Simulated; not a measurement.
Entries from a set of simulations; values are calculated unless marked as measured.

```json
{"subject": "1T-SbSeBr bilayer (AA) in a perpendicular field", "lattice_ang": [[4.0159, -0.0, -0.0], [-2.0079, 3.4778, -0.0], [0.0, 0.0, 27.8024]], "atoms": [["Br", 0.6667, 0.3333, 0.3237], ["Sb", 1.0, 1.0, 0.3921], ["Se", 0.3333, 0.6667, 0.4478], ["Br", 0.6667, 0.3333, 0.5523], ["Sb", 0.0, 0.0, 0.6206], ["Se", 0.3333, 0.6667, 0.6763]], "method": "plane-wave DFT, PBE-D3(BJ), built-in PAW (and 3 further levels or steps)", "program": "unnamed code", "settings_of_one_run": "cutoff 420 eV, 12×12×1 k-mesh, smearing width 0.05 eV, 2 layers, stack 1T-SbSeBr bilayer (AA)", "cost": "11 runs, 4.7 min in all on 4 threads of Intel Xeon 6975P-C (Granite Rapids), shared host (the runs of this entry)", "notes": "The program’s warnings: xc potential rough in thin density. Semilocal functionals give gaps that are too small, and excitons are not included. The field series itself is without spin-orbit coupling.", "results": {"gap_without_field": "0.867 eV", "ionisation_energy_upper_face": "5.15 eV", "electron_affinity_upper_face": "4.29 eV", "step_between_the_vacuum_levels": "-0.969 eV", "equivalent_conductor_thickness_atoms_held": "10.8 Å", "largest_split_over_2k_that_stays_linear_in_k_at_0p1_v_a": "1.04 eV Å"}}
```

[Logs are printed without paths, hosts, clocks, repeated set-up lines and the standing remarks that a program may print on its own settings, such as how far it seeks lower states.]

[Hosts, paths, dates, database ids (printed as entryN), source tags and the programs' standing remarks are cut or masked in the printed files.]

[Maps of the electrostatic potential energy from the program leave out the sawtooth potential of an applied field or a dipole correction, so their vacuum need not be flat; planar profiles and work functions include it.]
